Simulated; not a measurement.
## Simulated STM of Pt(100)-(2x1)-Ag, hollow site

Wanted: filled- and empty-state images of Pt(100)-(2x1)-Ag, hollow site.

Calculated with an electronic-structure code; plane-wave DFT, PBE, built-in PAW, in the first sound run; inputs show where later runs differ.

Report form: the programs' logs are mostly left out.

### 1. The starting structure

The cell holds 9 atoms: 8 Pt and 1 Ag. Cell: a = 5.544 Å, b = 2.772 Å, c = 24.971 Å, α = 90.0°, β = 90.0°, γ = 90.0°. Vacuum lies along c.

### 2. Relaxation

The structure is relaxed first, because levels and dipoles at a surface follow the positions of the outer atoms.

input.yaml

```yaml
crystal:
  lattice:
    - [5.5437171645, 0.0, 0.0]
    - [0.0, 2.7718585823, 0.0]
    - [0.0, 0.0, 24.9705367732]
  atoms:
    - { symbol: Pt, position: [0.25, 0.5, 0.3404011727] }
    - { symbol: Pt, position: [0.75, 0.5, 0.3404011727] }
    - { symbol: Pt, position: [0.0, 0.0, 0.4188936784] }
    - { symbol: Pt, position: [0.5, 0.0, 0.4188936784] }
    - { symbol: Pt, position: [0.25, 0.5, 0.4973861841] }
    - { symbol: Pt, position: [0.75, 0.5, 0.4973861841] }
    - { symbol: Pt, position: [0.0, 0.0, 0.5758786898] }
    - { symbol: Pt, position: [0.5, 0.0, 0.5758786898] }
    - { symbol: Ag, position: [0.25, 0.5, 0.6595988273] }
kpoints:
  mp_grid: { grid: [5, 10, 1] }
hamiltonian:
  xc: pbe
scf:
  occupations: { method: fermi_dirac, width: 0.1 }
  convergence: { dr2_threshold: 1.0e-08 }
efield:
  axis: 3
  dipole_correction: true
  ramp_position: 0.97
  ramp_width: 0.06
relax:
  f_tol: 0.015
  max_steps: 90
  constraints: [{ sites: [0, 1, 2, 3] }]
output:
  write_potential: true
  write_density: true
  volumetric_format: npy
```

Launch:

```sh
$ dft run input.yaml --threads 4 --pin off --max-ram 6144MiB --backend cpu --events-out ev --progress --plain --runs-dir out
```

It took 31 s on 4 threads of AMD EPYC 9R45 (Zen 5), shared host; peak memory 1.3 GiB; 95 s of CPU time.

The steps of the relaxation:

| step | energy less that of the first step (eV) | largest force component (eV/Å) |
| --- | --- | --- |
| 1 | 0.0000 | 0.4327 |
| 2 | -0.0321 | 0.3292 |
| 3 | -0.0646 | 0.0210 |
| 4 | -0.0647 | 0.0093 |

The run keeps the 4 symmetry operations that it works with, so distortions that break them were not tested.

The atoms that moved most (Å):

| atom | dx | dy | dz | length |
| --- | --- | --- | --- | --- |
| Pt8 | 0.038 | 0.000 | 0.104 | 0.110 |
| Pt7 | -0.038 | 0.000 | 0.104 | 0.110 |
| Pt6 | 0.000 | 0.000 | 0.065 | 0.065 |
| Pt5 | 0.000 | 0.000 | 0.058 | 0.058 |
| Ag9 | 0.000 | 0.000 | 0.006 | 0.006 |

Numbers from this step:

| Item | Value |
| --- | --- |
| energy at zero smearing | -107771.5058 eV |
| work function, upper face | 4.240 eV |
| work function, lower face | 5.650 eV |
| dipole along the normal | 0.1198 e·Å |
| step between the vacuum levels | -1.410 eV |

The relaxation took 4 steps and lowered the energy by 0.065 eV; the largest force on the free atoms ends at 0.0093 eV/Å.

The work function of the upper face is 4.24 eV.

### 3. Band densities for the images

This step: plane-wave DFT, PBE, built-in PAW; Tersoff-Hamann images.

In the Tersoff-Hamann model the current follows the density of the states between the Fermi level and the bias, at the tip's place. That density is a faint tail, so the mesh is dense, empty bands are added and converged tightly, and narrow windows give the spectrum.

input.yaml

```yaml
crystal:
  lattice:
    - [5.5437171645, 0.0, 0.0]
    - [0.0, 2.7718585823, 0.0]
    - [0.0, 0.0, 24.9705367732]
  atoms:
    - { symbol: Pt, position: [0.25, 0.5, 0.3404011727] }
    - { symbol: Pt, position: [0.75, 0.5, 0.3404011727] }
    - { symbol: Pt, position: [0.0, 0.0, 0.4188936784] }
    - { symbol: Pt, position: [0.5, 0.0, 0.4188936784] }
    - { symbol: Pt, position: [0.25, 0.5, 0.4997151969] }
    - { symbol: Pt, position: [0.75, 0.5, 0.499979946] }
    - { symbol: Pt, position: [-0.0068006073, 0.0, 0.580026127] }
    - { symbol: Pt, position: [0.5068006073, 0.0, 0.580026127] }
    - { symbol: Ag, position: [0.25, 0.5, 0.659837343] }
kpoints:
  mp_grid: { grid: [12, 22, 1] }
hamiltonian:
  xc: pbe
scf:
  occupations: { method: fermi_dirac, width: 0.05 }
  convergence: { dr2_threshold: 1.0e-09 }
  n_extra_bands: 20
efield:
  axis: 3
  dipole_correction: true
  ramp_position: 0.97
  ramp_width: 0.06
output:
  band_densities:
    - { e_range: [-0.3, 0] }
    - { e_range: [-1.0, 0] }
    - { e_range: [-2.0, 0] }
    - { e_range: [0, 0.3] }
    - { e_range: [0, 1.0] }
    - { e_range: [0, 2.0] }
    - { e_range: [-2.0, -1.8] }
    - { e_range: [-1.8, -1.6] }
    - { e_range: [-1.6, -1.4] }
    - { e_range: [-1.4, -1.2] }
    - { e_range: [-1.2, -1.0] }
    - { e_range: [-1.0, -0.8] }
    - { e_range: [-0.8, -0.6] }
    - { e_range: [-0.6, -0.4] }
    - { e_range: [-0.4, -0.2] }
    - { e_range: [-0.2, 0.0] }
    - { e_range: [0.0, 0.2] }
    - { e_range: [0.2, 0.4] }
    - { e_range: [0.4, 0.6] }
    - { e_range: [0.6, 0.8] }
    - { e_range: [0.8, 1.0] }
    - { e_range: [1.0, 1.2] }
    - { e_range: [1.2, 1.4] }
    - { e_range: [1.4, 1.6] }
    - { e_range: [1.6, 1.8] }
    - { e_range: [1.8, 2.0] }
  band_residual_tolerance: 0.0001
  dos: { projected: true, e_range: [-5, 4] }
  write_potential: true
  write_density: true
  volumetric_format: npy
```

It took 48 s on 4 threads; peak memory 3.4 GiB; 3.1 min of CPU time.

Numbers from this step:

```yaml
energy_at_zero_smearing: -107771.5166 eV
work_function_upper_face: 4.234 eV
work_function_lower_face: 5.664 eV
dipole_along_the_normal: 0.1214 e·Å
decay_constant_at_minus_0p3_v: 1.129 Å⁻¹
decay_constant_at_minus_1_v: 1.161 Å⁻¹
decay_constant_at_minus_2_v: 1.202 Å⁻¹
decay_constant_at_plus_0p3_v: 1.055 Å⁻¹
decay_constant_at_plus_1_v: 1.020 Å⁻¹
decay_constant_at_plus_2_v: 0.9090 Å⁻¹
step_between_the_vacuum_levels: -1.429 eV
```

Tip height over the top atom over a1 and a2. Constant current at the density 2.529e-05 e/Å^3, sample bias +0.3 V.

Ten even steps from '0' (2.91 Å) to '9' (3.75 Å):
```
67899999876531000135
67899999876531000135
67899999876531000135
67899999876532000235
67899999876532000235
67899999876532000235
67899999876532000235
67899999876532000235
67899999876532000235
67899999876532000235
67899999876532000235
67899999876532000235
67899999876532000235
67899999876532000235
67899999876532000235
67899999876532000235
67899999876531000135
67899999876531000135
67899999876531000135
67899999876531000135
```
Columns: a1 from 0 to 0.95; rows upwards: a2 from 0 to 0.95.

Tip height over the top atom over a1 and a2. Constant current at the density 5.515e-04 e/Å^3, sample bias +2 V.

Ten even steps from '_' (2.78 Å) to '@' (3.78 Å):
```
**##%%@@@@@@@@@@%%##**++--::______::--++
**##%%@@@@@@@@@@%%##**++--::______::--++
**##%%@@@@@@@@@@%%##**++--::______::--++
**%%%%@@@@@@@@@@%%%%**++--::______::--++
**%%%%@@@@@@@@@@%%%%**++--::______::--++
**%%%%@@@@@@@@@@%%%%**++==::______::==++
**%%%%@@@@@@@@@@%%%%**++==::______::==++
**%%%%@@@@@@@@@@%%%%**++==::______::==++
##%%%%@@@@@@@@@@%%%%##++==::______::==++
##%%%%@@@@@@@@@@%%%%##++==::______::==++
##%%%%@@@@@@@@@@%%%%##++==::______::==++
**%%%%@@@@@@@@@@%%%%**++==::______::==++
**%%%%@@@@@@@@@@%%%%**++==::______::==++
**%%%%@@@@@@@@@@%%%%**++==::______::==++
**%%%%@@@@@@@@@@%%%%**++--::______::--++
**%%%%@@@@@@@@@@%%%%**++--::______::--++
**##%%@@@@@@@@@@%%##**++--::______::--++
**##%%@@@@@@@@@@%%##**++--::______::--++
**##%%@@@@@@@@@@%%##**++--::______::--++
**##%%@@@@@@@@@@%%##**++--::______::--++
```
Columns: a1 from 0 to 0.95; rows upwards: a2 from 0 to 0.95.

Tip height over the top atom over a1 and a2. Constant current at the density 4.062e-05 e/Å^3, sample bias -1 V.

Ten even steps from '_' (2.95 Å) to '@' (3.73 Å):
```
**##%%@@@@@@@@@@%%##**++--..______..--++
**##%%@@@@@@@@@@%%##**++--..______..--++
**##%%@@@@@@@@@@%%##**++--..______..--++
**##%%@@@@@@@@@@%%##**++--::______::--++
**##%%@@@@@@@@@@%%##**++--::______::--++
**##%%@@@@@@@@@@%%##**++--::______::--++
**##%%@@@@@@@@@@%%##**++--::______::--++
**##%%@@@@@@@@@@%%##**++--::______::--++
**##%%@@@@@@@@@@%%##**++--::______::--++
**##%%@@@@@@@@@@%%##**++--::______::--++
**##%%@@@@@@@@@@%%##**++--::______::--++
**##%%@@@@@@@@@@%%##**++--::______::--++
**##%%@@@@@@@@@@%%##**++--::______::--++
**##%%@@@@@@@@@@%%##**++--::______::--++
**##%%@@@@@@@@@@%%##**++--::______::--++
**##%%@@@@@@@@@@%%##**++--::______::--++
**##%%@@@@@@@@@@%%##**++--..______..--++
**##%%@@@@@@@@@@%%##**++--..______..--++
**##%%@@@@@@@@@@%%##**++--..______..--++
**##%%@@@@@@@@@@%%##**++--..______..--++
```
Columns: a1 from 0 to 0.95; rows upwards: a2 from 0 to 0.95.

Tip height over the top atom over a1 and a2. Constant current at the density 6.092e-05 e/Å^3, sample bias -2 V.

Ten even steps from '0' (2.94 Å) to '9' (3.73 Å):
```
67899999876531000135
67899999876531000135
67899999876531000135
67899999876532000235
67899999876532000235
67899999876532000235
67899999876532000235
67899999876532000235
67899999876532000235
67899999876532000235
67899999876532000235
67899999876532000235
67899999876532000235
67899999876532000235
67899999876532000235
67899999876532000235
67899999876531000135
67899999876531000135
67899999876531000135
67899999876531000135
```
Columns: a1 from 0 to 0.95; rows upwards: a2 from 0 to 0.95.

Density over a1 and a2. Constant height 3.5 Å over the top atom, sample bias +1 V.

Ten even steps from '0' (0.52 × 1e-4 e/Å³) to '9' (2.66 × 1e-4 e/Å³):
```
45789998754210000012
45789998754210000012
45789998754210000012
45789998754210000012
45789998754210000012
45789998754210000012
45789998754210000012
45789998754210000012
45789998754210000012
45789998754210000012
45789998754210000012
45789998754210000012
45789998754210000012
45789998754210000012
45789998754210000012
45789998754210000012
45789998754210000012
45789998754210000012
45789998754210000012
45789998754210000012
```
Columns: a1 from 0 to 0.95; rows upwards: a2 from 0 to 0.95.

Table of local density of states 4 A over the top atom by energy, zero at the Fermi level; values in e/(Å³ eV):

| energy (eV) | mean over the cell | over Ag (atom 9) | over Pt (atom 7) |
| --- | --- | --- | --- |
| -1.90 | 2.6e-6 | 4.5e-6 | 2.5e-6 |
| -1.70 | 4.5e-6 | 8.3e-6 | 4.2e-6 |
| -1.50 | 9.3e-6 | 1.7e-5 | 8.7e-6 |
| -1.30 | 4.6e-6 | 7.8e-6 | 4.4e-6 |
| -1.10 | 6.9e-6 | 1.2e-5 | 6.6e-6 |
| -0.90 | 8.6e-6 | 1.4e-5 | 8.4e-6 |
| -0.70 | 1.2e-5 | 1.9e-5 | 1.2e-5 |
| -0.50 | 9.9e-6 | 1.6e-5 | 9.5e-6 |
| -0.30 | 1.7e-5 | 2.9e-5 | 1.6e-5 |
| -0.10 | 1.6e-5 | 2.7e-5 | 1.5e-5 |
| 0.10 | 2.3e-5 | 3.8e-5 | 2.2e-5 |
| 0.30 | 5.4e-5 | 9.0e-5 | 5.2e-5 |
| 0.50 | 3.6e-5 | 5.9e-5 | 3.5e-5 |
| 0.70 | 4.8e-5 | 8.0e-5 | 4.6e-5 |
| 0.90 | 1.1e-4 | 1.9e-4 | 1.0e-4 |
| 1.10 | 9.3e-5 | 1.5e-4 | 9.0e-5 |
| 1.30 | 1.4e-4 | 2.3e-4 | 1.3e-4 |
| 1.50 | 1.9e-4 | 2.8e-4 | 1.8e-4 |
| 1.70 | 1.5e-4 | 2.3e-4 | 1.5e-4 |
| 1.90 | 2.8e-4 | 4.5e-4 | 2.7e-4 |

States from 0 to 0.3 eV. The planar mean of the window's density by height over the top atom:

| height over the top atom (Å) | planar mean of the window's density (e/Å³) |
| --- | --- |
| 1.50 | 0.00113 |
| 1.75 | 7.5e-4 |
| 2.00 | 4.9e-4 |
| 2.25 | 3.1e-4 |
| 2.50 | 1.9e-4 |
| 2.75 | 1.2e-4 |
| 3.00 | 7.1e-5 |
| 3.25 | 4.2e-5 |
| 3.50 | 2.5e-5 |
| 3.75 | 1.5e-5 |
| 4.00 | 8.9e-6 |
| 4.25 | 5.2e-6 |
| 4.50 | 3.1e-6 |
| 4.75 | 1.8e-6 |
| 5.00 | 1.0e-6 |
| 5.25 | 6.1e-7 |
| 5.50 | 3.5e-7 |
| 5.75 | 2.1e-7 |
| 6.00 | 1.2e-7 |
| 6.25 | 7.0e-8 |
| 6.50 | 4.1e-8 |
| 6.75 | 2.4e-8 |

Projected DOS per atom over height of the atomic layer and energy from the Fermi level. Layers: Pt2 Pt2 Pt2 Pt2 Ag from below.

Ten even steps from '0' (0.05 states/eV) to '9' (4.87 states/eV), each cell a mean:
```
00000
00000
00000
00000
00000
00000
00000
00000
10000
33320
33230
42240
42241
32231
42231
41221
32234
34439
22339
23339
22226
12223
```
Columns: height of the atomic layer (Å) from 8.5 to 16.5; rows upwards: energy from the Fermi level (eV) from -4.97 to 3.92.

Band density in the ca plane at fractional y = 0.500, with atoms of Pt and Ag within 0.2 Å of it.

Values in Å⁻³, 8 rows by 16 columns, each cell a mean:
```
0.02 0.03 0.00 0.00 0.03 0.05 0.00 0.00 0.00 0.00 0.00 0.00 0.00 0.00 0.00 0.00
0.09 0.14 0.01 0.00 0.10 0.16 0.01 0.00 0.00 0.00 0.00 0.00 0.00 0.00 0.00 0.00
0.07 0.11 0.01 0.00 0.08 0.14 0.01 0.00 0.00 0.00 0.00 0.00 0.00 0.00 0.00 0.00
0.01 0.01 0.00 0.00 0.01 0.02 0.00 0.00 0.00 0.00 0.00 0.00 0.00 0.00 0.00 0.00
0.02 0.03 0.00 0.00 0.03 0.05 0.00 0.00 0.00 0.00 0.00 0.00 0.00 0.00 0.00 0.00
0.09 0.14 0.01 0.00 0.11 0.18 0.02 0.00 0.01 0.02 0.00 0.00 0.00 0.00 0.00 0.00
0.08 0.11 0.01 0.00 0.10 0.16 0.01 0.00 0.01 0.02 0.00 0.00 0.00 0.00 0.00 0.00
0.01 0.01 0.00 0.00 0.01 0.02 0.00 0.00 0.00 0.00 0.00 0.00 0.00 0.00 0.00 0.00
```
Columns run along c (16.0 Å, from fractional 0.30 to 0.94 of the cell), rows up along a (5.5 Å). Atoms in or near the plane, at fractional coordinates: Pt at (0.34, 0.25), Pt at (0.34, 0.75), Pt at (0.50, 0.25), Pt at (0.50, 0.75), Ag at (0.66, 0.25).

Band density in the ca plane at fractional y = 0.500, with atoms of Pt and Ag within 0.2 Å of it.

Ten steps, logarithmic in the rise over the least value, from '0' (0.00 Å⁻³) to '9' (0.77 Å⁻³), each cell a mean:
```
34443212221134442122332111100000000000000000
56777521111357764212222110000000000000000000
68999741001478886311111100000000000000000000
79999851001588987411111000000000000000000000
68889741011478886311111100000000000000000000
56777521111357764212222110000000000000000000
34443212221124432122332111110000000000000000
33332112221123321122332111211000000000000000
45665311221246653112221112331100000000000000
67888631111478886311111355542100000000000000
79999851002589987421101477532100000000000000
79999851002589987411101477532100000000000000
67888631111478886311111355542100000000000000
45555311221246653112221112321100000000000000
33332112221113321122332111211000000000000000
```
Columns run along c (16.0 Å, from fractional 0.30 to 0.94 of the cell), rows up along a (5.5 Å). Atoms in or near the plane, at fractional coordinates: Pt at (0.34, 0.25), Pt at (0.34, 0.75), Pt at (0.50, 0.25), Pt at (0.50, 0.75), Ag at (0.66, 0.25).

Band density in the ca plane at fractional y = 0.500, with atoms of Pt and Ag within 0.2 Å of it.

Values in Å⁻³, 8 rows by 16 columns, each cell a mean:
```
0.2 0.2 0.0 0.0 0.1 0.2 0.0 0.1 0.0 0.0 0.0 0.0 0.0 0.0 0.0 0.0
0.7 1.1 0.1 0.0 0.5 0.7 0.1 0.0 0.0 0.0 0.0 0.0 0.0 0.0 0.0 0.0
0.6 0.8 0.1 0.0 0.4 0.6 0.1 0.0 0.0 0.0 0.0 0.0 0.0 0.0 0.0 0.0
0.1 0.1 0.0 0.0 0.1 0.1 0.0 0.1 0.0 0.0 0.0 0.0 0.0 0.0 0.0 0.0
0.2 0.2 0.0 0.0 0.1 0.2 0.0 0.0 0.0 0.1 0.0 0.0 0.0 0.0 0.0 0.0
0.8 1.1 0.1 0.0 0.5 0.8 0.1 0.0 0.2 0.4 0.0 0.0 0.0 0.0 0.0 0.0
0.6 0.8 0.1 0.0 0.4 0.6 0.1 0.0 0.2 0.3 0.0 0.0 0.0 0.0 0.0 0.0
0.1 0.1 0.0 0.0 0.1 0.1 0.0 0.1 0.0 0.0 0.0 0.0 0.0 0.0 0.0 0.0
```
Columns run along c (16.0 Å, from fractional 0.30 to 0.94 of the cell), rows up along a (5.5 Å). Atoms in or near the plane, at fractional coordinates: Pt at (0.34, 0.25), Pt at (0.34, 0.75), Pt at (0.50, 0.25), Pt at (0.50, 0.75), Ag at (0.66, 0.25).

By hand: a state at energy E under a flat barrier decays with κ = 0.512 √(barrier in eV) Å⁻¹. For the window at +0.3 V the mean barrier is 4.23 − (+0.15) = 4.08 eV, so κ = 1.04 Å⁻¹ for states at the zone centre; the fit gives 1.05 Å⁻¹. The two agree.

Over the biases and setpoints the corrugation runs from 0.78 to 1.0 Å.

### 4. Another functional: hamiltonian.xc = "rpbe"

This step: plane-wave DFT, RPBE, built-in PAW; Tersoff-Hamann images, but for the change named below.

The geometry is kept and the functional is RPBE; other changes against the main runs: but for the change named below files.

input.yaml, the sections that differ from step 3:

```yaml
hamiltonian:
  xc: rpbe
output:
  band_densities: [{ e_range: [-1.0, 0] }, { e_range: [0, 1.0] }]
  write_potential: true
  write_density: true
  volumetric_format: npy
# crystal, kpoints, scf, efield: as in step 3
```

Elapsed: 43 s, on 4 threads; peak memory 3.4 GiB.

Numbers from this step:

| Property | Result |
| --- | --- |
| energy at zero smearing | -107890.1181 eV |
| work function, upper face | 4.048 eV |
| work function, lower face | 5.497 eV |
| dipole along the normal | 0.1231 e·Å |
| decay constant at -1 V | 1.129 Å⁻¹ |
| decay constant at +1 V | 0.9839 Å⁻¹ |
| step between the vacuum levels | -1.450 eV |

Tip height over the top atom over a1 and a2. Constant current at the density 4.845e-05 e/Å^3, sample bias -1 V.

Ten even steps from '0' (2.96 Å) to '9' (3.73 Å):
```
67899999876531000135
67899999876531000135
67899999876531000135
67899999876531000135
67899999876532000235
67899999876532000235
67899999876532000235
67899999876532000235
67899999876532000235
67899999876532000235
67899999876532000235
67899999876532000235
67899999876532000235
67899999876532000235
67899999876532000235
67899999876531000135
67899999876531000135
67899999876531000135
67899999876531000135
67899999876531000135
```
Columns: a1 from 0 to 0.95; rows upwards: a2 from 0 to 0.95.

Tip height over the top atom over a1 and a2. Constant current at the density 1.882e-04 e/Å^3, sample bias +1 V.

Values in Å, 12 rows by 16 columns, each cell a mean:
```
3.49 3.61 3.69 3.74 3.76 3.74 3.68 3.59 3.44 3.27 3.08 2.90 2.82 2.93 3.11 3.30
3.49 3.61 3.69 3.75 3.76 3.74 3.68 3.59 3.44 3.27 3.08 2.90 2.83 2.93 3.12 3.31
3.49 3.61 3.70 3.75 3.76 3.74 3.69 3.60 3.45 3.28 3.09 2.91 2.83 2.94 3.12 3.31
3.50 3.62 3.70 3.75 3.77 3.74 3.69 3.60 3.45 3.28 3.09 2.91 2.83 2.94 3.12 3.31
3.50 3.62 3.70 3.75 3.77 3.75 3.69 3.60 3.45 3.29 3.09 2.91 2.84 2.94 3.13 3.32
3.50 3.62 3.70 3.75 3.77 3.75 3.69 3.60 3.45 3.29 3.10 2.91 2.84 2.94 3.13 3.32
3.50 3.62 3.70 3.75 3.77 3.75 3.69 3.60 3.45 3.29 3.09 2.91 2.84 2.94 3.13 3.32
3.50 3.62 3.70 3.75 3.77 3.74 3.69 3.60 3.45 3.28 3.09 2.91 2.83 2.94 3.13 3.31
3.50 3.61 3.70 3.75 3.77 3.74 3.69 3.60 3.45 3.28 3.09 2.91 2.83 2.94 3.12 3.31
3.49 3.61 3.70 3.75 3.76 3.74 3.68 3.59 3.44 3.28 3.08 2.90 2.83 2.93 3.12 3.31
3.49 3.61 3.69 3.74 3.76 3.74 3.68 3.59 3.44 3.27 3.08 2.90 2.83 2.93 3.11 3.30
3.49 3.61 3.69 3.74 3.76 3.74 3.68 3.59 3.44 3.27 3.08 2.90 2.82 2.93 3.11 3.30
```
Columns: a1 from 0 to 0.95; rows upwards: a2 from 0 to 0.95.

The work function comes to 4.05 eV, -0.19 eV from the first level.

(Continued in part 2 of 2.)

[Logs are printed without paths, hosts, clocks, repeated set-up lines and the standing remarks that a program may print on its own settings, such as how far it seeks lower states.]

[Hosts, paths, dates, database ids (printed as entryN), source tags and the programs' standing remarks are cut or masked in the printed files.]
